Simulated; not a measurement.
Entries from a set of simulations; values are calculated unless marked as measured.

```
! title: Gap series from Pb(100) / 4.0 Å vacuum / Pb(100)
! method: plane-wave DFT, PBE, PAW files; density and current solved under bias between two reservoirs (Landauer), atoms on ideal sites; PAW set soft_1 (and 2 further levels or steps)
! program: unnamed code
! settings of one run: cutoff 420 eV, 6×6×1 k-mesh, Fermi-Dirac occupations, smearing width 0.1 eV, left face Pb(100), right face Pb(100), gap 4 A, plane to plane, PAW set soft 1
! cost: 2 runs, 20 min in all on 4 threads of Intel Xeon Platinum 8259CL at 2.50GHz (Skylake/Cascade Lake), shared host (the runs of this entry)
! notes: The program’s warnings: xc potential rough in thin density. That is far under a work function; overlap of the surface potentials can’t be assumed to explain it, and resonant states of the two faces may carry the current. Spin-orbit coupling is left out, which matters for Pb.
! I/V at 0.4 V, gap 4 Å: 0.6279 G0 per cell
! I/V at 0.4 V, gap 5.5 Å: 0.07716 G0 per cell
! decay constant β between the two widest gaps: 1.40 Å⁻¹
! apparent barrier ħ²β²/8m from the widest gaps: 1.86 eV
CELL_PARAMETERS angstrom
3.50074 0.00000 0.00000
0.00000 3.50074 0.00000
0.00000 0.00000 62.55720
ATOMIC_POSITIONS crystal
Pb 0.00000 0.00000 0.11190
Pb 0.50000 0.50000 0.15147
Pb 0.00000 0.00000 0.19104
Pb 0.50000 0.50000 0.23061
Pb 0.00000 0.00000 0.27018
Pb 0.50000 0.50000 0.30975
Pb 0.00000 0.00000 0.34932
Pb 0.50000 0.50000 0.38889
Pb 0.00000 0.00000 0.42846
Pb 0.50000 0.50000 0.46803
Pb 0.50000 0.50000 0.53197
Pb 0.00000 0.00000 0.57154
Pb 0.50000 0.50000 0.61111
Pb 0.00000 0.00000 0.65068
Pb 0.50000 0.50000 0.69025
Pb 0.00000 0.00000 0.72982
Pb 0.50000 0.50000 0.76939
Pb 0.00000 0.00000 0.80896
Pb 0.50000 0.50000 0.84853
Pb 0.00000 0.00000 0.88810
```

[Logs are printed without paths, hosts, clocks, repeated set-up lines and the standing remarks that a program may print on its own settings, such as how far it seeks lower states.]

[Hosts, paths, dates, database ids (printed as entryN), source tags and the programs' standing remarks are cut or masked in the printed files.]
